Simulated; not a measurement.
# Scatterers in a linear Cu chain, part 3 of 3

Which defect blocks the current most, and in which spin?

DFT LDA, plane waves, PAW; relaxation of a chain's period (the session's first sound run).

So far, conductance of the junction (G₀): step 5 (transmission between the leads, 13 atoms, spin none) 0.658; step 8 (transmission between the leads, 13 atoms, spin collinear) 0.994. Also absolute moment (μB): step 7 (relaxing the junction, 13 atoms, spin collinear) 10.1.

### Step 11. Transmission between the leads, 14 atoms, spin collinear

This step: DFT LDA, plane waves, PAW; transmission of a junction in a chain.

The transmission is computed for this geometry in the same way.

Contents of input.yaml:

```yaml
crystal:
  lattice:
    - [7.5, 0.0, 0.0]
    - [0.0, 7.5, 0.0]
    - [0.0, 0.0, 30.1943090836]
  atoms:
    - { symbol: Cu, position: [0.5, 0.5, 0.0] }
    - { symbol: Cu, position: [0.5, 0.5, 0.073351849] }
    - { symbol: Cu, position: [0.5, 0.5, 0.146703697] }
    - { symbol: Cu, position: [0.5, 0.5, 0.220055546] }
    - { symbol: Cu, position: [0.5, 0.5, 0.2942837906] }
    - { symbol: Cu, position: [0.5, 0.5, 0.3690549278] }
    - { symbol: Cu, position: [0.5, 0.5, 0.4435463289], spin: 0.28 }
    - { symbol: Cu, position: [0.5, 0.5, 0.5564149974], spin: 0.28 }
    - { symbol: Cu, position: [0.5, 0.5, 0.6308894725] }
    - { symbol: Cu, position: [0.5, 0.5, 0.7057452144] }
    - { symbol: Cu, position: [0.5, 0.5, 0.779944454] }
    - { symbol: Cu, position: [0.5, 0.5, 0.853296303] }
    - { symbol: Cu, position: [0.5, 0.5, 0.926648151] }
    - { symbol: "N", position: [0.5, 0.5, 0.4999740086], spin: 0.77 }
magnetization:
  spin_polarized: true
kpoints:
  mp_grid: { grid: [1, 1, 4] }
scf:
  occupations: { method: fermi_dirac, width: 0.05 }
hamiltonian:
  xc: lda
output:
  transmission:
    e_range: [-2, 2]
    de: 0.035
    kmesh: [1, 1]
    reduced_basis: true
    leads: [[12, 0]]
  dos: { projected: true, e_range: [-4, 3] }
  write_potential: true
  write_density: true
  volumetric_format: npy
```

The run is started by

```
dft run input.yaml --threads 4 --pin off --max-ram 8192MiB --backend cpu --events-out ev --progress --plain --runs-dir out
```

Elapsed: 1.8 min, on 4 threads of Intel Xeon 6975P-C (Granite Rapids), shared host; peak memory 4.3 GiB; 6.6 min of CPU time.

This step gave:

- energy at zero smearing: -85562.4235 eV
- total moment: 1.944 μB
- absolute moment: 2.377 μB
- transmission at the energy nearest the Fermi level, spin up: 0.5234
- transmission at the energy nearest the Fermi level, spin down: 0.8503
- step of the lead's Hamiltonian: 16.7 meV
- conductance of the junction: 0.7284 G₀

The transmission by energy, zero at the Fermi level:

| energy (eV) | spin up | spin down |
| --- | --- | --- |
| -2.000 | 0.586 | 0.995 |
| -1.790 | 0.625 | 0.846 |
| -1.685 | 1.04 | 0.807 |
| -1.615 | 0.979 | 0.767 |
| -1.405 | 0.567 | 0.338 |
| -1.195 | 1.00 | 0.447 |
| -0.985 | 2.14 | 1.50 |
| -0.915 | 2.04 | 1.53 |
| -0.810 | 1.76 | 1.45 |
| -0.600 | 1.52 | 1.10 |
| -0.390 | 1.98 | 1.04 |
| -0.250 | 2.69 | 1.02 |
| -0.215 | 2.56 | 1.01 |
| -0.075 | 2.54 | 0.892 |
| -0.005 | 0.523 | 0.850 |
| 0.205 | 0.395 | 0.695 |
| 0.415 | 0.317 | 0.557 |
| 0.590 | 0.278 | 0.472 |
| 0.800 | 0.246 | 0.400 |
| 1.010 | 0.223 | 0.350 |
| 1.185 | 0.209 | 0.319 |
| 1.395 | 0.194 | 0.290 |
| 1.605 | 0.181 | 0.267 |
| 1.815 | 0.169 | 0.247 |

Table of open channels of the lead by energy, zero at the Fermi level:

| energy (eV) | spin up | spin down |
| --- | --- | --- |
| -2.00 | 3 | 3 |
| -1.90 | 3 | 3 |
| -1.79 | 3 | 3 |
| -1.69 | 3 | 3 |
| -1.58 | 3 | 3 |
| -1.48 | 3 | 3 |
| -1.37 | 3 | 3 |
| -1.23 | 4 | 4 |
| -1.12 | 4 | 4 |
| -1.02 | 4 | 4 |
| -0.92 | 6 | 6 |
| -0.81 | 6 | 6 |
| -0.70 | 6 | 6 |
| -0.60 | 6 | 6 |
| -0.49 | 4 | 4 |
| -0.39 | 4 | 4 |
| -0.28 | 4 | 4 |
| -0.18 | 4 | 4 |
| -0.07 | 3 | 1 |
| -0.01 | 1 | 1 |
| 0.07 | 1 | 1 |
| 0.17 | 1 | 1 |
| 0.28 | 1 | 1 |
| 0.38 | 1 | 1 |
| 0.48 | 1 | 1 |
| 0.59 | 1 | 1 |
| 0.69 | 1 | 1 |
| 0.80 | 1 | 1 |
| 0.91 | 1 | 1 |
| 1.01 | 1 | 1 |
| 1.11 | 1 | 1 |
| 1.22 | 1 | 1 |
| 1.36 | 1 | 1 |
| 1.47 | 1 | 1 |
| 1.57 | 1 | 1 |
| 1.68 | 1 | 1 |
| 1.78 | 1 | 1 |
| 1.89 | 1 | 1 |
| 1.99 | 1 | 1 |

Projected DOS an atom over height of the atomic layer and energy from the Fermi level. Layers: Cu Cu Cu Cu Cu Cu Cu N Cu Cu Cu Cu Cu Cu (hydrogen named only where alone); broadened by a Gaussian of 0.15 eV, since few k-points sample the long cell.

Ten even steps from '0' (0.0 states/eV) to '9' (10.7 states/eV), each cell a mean:
```
00000000000000
00000000000000
00000002000000
00000002000000
00000000000000
10100000000010
22332101012332
44474301034744
78688800088868
87869910199687
54444510154444
22222320232222
12223260623222
22222170712222
11110030300111
00000020200000
00000020200000
00000010100000
00000011100000
00000000000000
00000000000000
00000012100000
```
Columns: height of the atomic layer (Å) from 0 to 28.0 (not evenly spaced); rows upwards: energy from the Fermi level (eV) from -3.98 to 1.47.

Site moment by atom:

| atom | site moment (μB) |
| --- | --- |
| Cu1 | -0.020 |
| Cu2 | -0.022 |
| Cu3 | -0.022 |
| Cu4 | -0.021 |
| Cu5 | -0.011 |
| Cu6 | 0.054 |
| Cu7 | 0.285 |
| Cu8 | 0.285 |
| Cu9 | 0.054 |
| Cu10 | -0.011 |
| Cu11 | -0.021 |
| Cu12 | -0.022 |
| Cu13 | -0.022 |
| N14 | 0.776 |

The conductance is 0.728 G₀, with 1 spin-up and 1 spin-down channels open in the lead. The lead's Hamiltonian steps by 16.7 meV, which the program lets pass, though it counts in the error estimate. The largest term of the program's error estimate is 35 %.

### Step 12. A repeat with changed settings

This step: DFT LDA, plane waves, PAW; transmission of a junction in a chain; changed: kpoints.mp_grid.grid = [1, 1, 2].

System of this step: linear Cu chain, one Cu replaced by Te. The cell holds 13 atoms: 12 Cu and 1 Te. Cell: a = 7.500 Å, b = 7.500 Å, c = 28.901 Å, α = 90.0°, β = 90.0°, γ = 90.0°. Regions: held atoms, 7 atoms (7 Cu); free atoms, 6 atoms (5 Cu and 1 Te). Vacuum lies along a and b. The structure's axis is c.

The atoms of the transmission run (one Cu replaced by Te) are kept and the input is varied, to see whether the result depends on it. The ELF is not written this time.

input.yaml, the sections that differ from step 11:

```yaml
crystal:
  lattice:
    - [7.5, 0.0, 0.0]
    - [0.0, 7.5, 0.0]
    - [0.0, 0.0, 28.9005090836]
  atoms:
    - { symbol: Cu, position: [0.5, 0.5, 2.0e-10] }
    - { symbol: Cu, position: [0.5, 0.5, 0.0766356187] }
    - { symbol: Cu, position: [0.5, 0.5, 0.1532712372] }
    - { symbol: Cu, position: [0.5, 0.5, 0.2299068557] }
    - { symbol: Cu, position: [0.5, 0.5, 0.3061245245] }
    - { symbol: Cu, position: [0.5, 0.5, 0.3820640071] }
    - { symbol: Te, position: [0.5, 0.5, 0.46203663] }
    - { symbol: Cu, position: [0.5, 0.5, 0.5420118509] }
    - { symbol: Cu, position: [0.5, 0.5, 0.6179503798] }
    - { symbol: Cu, position: [0.5, 0.5, 0.6941837277] }
    - { symbol: Cu, position: [0.5, 0.5, 0.7700931442] }
    - { symbol: Cu, position: [0.5, 0.5, 0.8467287627] }
    - { symbol: Cu, position: [0.5, 0.5, 0.9233643812] }
kpoints:
  mp_grid: { grid: [1, 1, 2] }
# scf, hamiltonian, output: as in step 11
# magnetization: removed
```

The job ended after 33 s (4 threads; peak memory 2.4 GiB).

Residual by cycle:

cycle, log10 residual and a bar from the least value:
```
        1        0.8 ##############################
        3       -0.8 ########################
        5       -1.1 #######################
        6       -1.7 #####################
        8       -2.3 ##################
       10       -3.2 ###############
       12       -3.8 ############
       14       -5.4 ######
       16       -5.8 #####
       17       -6.0 ####
       19       -6.6 ##
       21       -7.0
```

The run finished with changed settings (kpoints.mp_grid.grid = [1, 1, 2]); it serves as a test.

### Step 13. Outcome

```yaml
conductance_of_the_perfect_wire: 1.13 G₀
conductance_one_cu_replaced_by_te: 0.658 G₀
thermopower_one_cu_replaced_by_te: 14.6 μV/K
conductance_two_cu_replaced_by_re_3_periods_apart: 0.994 G₀
thermopower_two_cu_replaced_by_re_3_periods_apart: -0.0187 μV/K
conductance_n_set_into_the_chain: 0.728 G₀
```

**Reading.** Summed over the computed window, 31 % of the lead's open channels pass the defect; the conductance at 300 K is 0.658 G₀. With one Cu replaced by Te, 55 % of the conductance of that run's own lead (1.20 G₀) is left. With two Cu replaced by Re, 3 periods apart, 62 % of the conductance of that run's own lead (1.60 G₀) is left, but 88 % of the perfect wire's own run (1.13 G₀): the two leads differ, so the share is not well defined. With N set into the chain, 67 % of the conductance of that run's own lead (1.08 G₀) is left. A plain interpolation of the computed T(E) gives 0.775 G₀ for that run; the program's 0.728 G₀ comes from its own average, which also places band edges between the computed energies. Transport is coherent and elastic here: the atoms are frozen, so scattering by vibrations plays no part. In 1 junction run the lead taken from the cell conducts 1.60 G₀ against 1.13 G₀ for the perfect chain's own run, a sign of another magnetic state or a shifted level there. Spin-orbit coupling is left out, which matters for the bands of heavy atoms. No search over magnetic orders was made; another may lie lower. In 1 run the program finds the step of the lead's Hamiltonian too large, so longer leads may change the transmission. One term of the program's error estimate for a conductance, of a junction or of the perfect wire, reaches 37 % in this session. Conductances of a perfect chain off the multiples of half a G0 come from band edges within the thermal window; the square box also splits pairs of bands that an isolated chain keeps degenerate, which moves such edges. The lead's cell of one atom keeps the chain straight and evenly spaced; a zigzag or dimerised form may lie lower.

[Logs are printed without paths, hosts, clocks, repeated set-up lines and the standing remarks that a program may print on its own settings, such as how far it seeks lower states.]

[Hosts, paths, dates, database ids (printed as entryN), source tags and the programs' standing remarks are cut or masked in the printed files.]
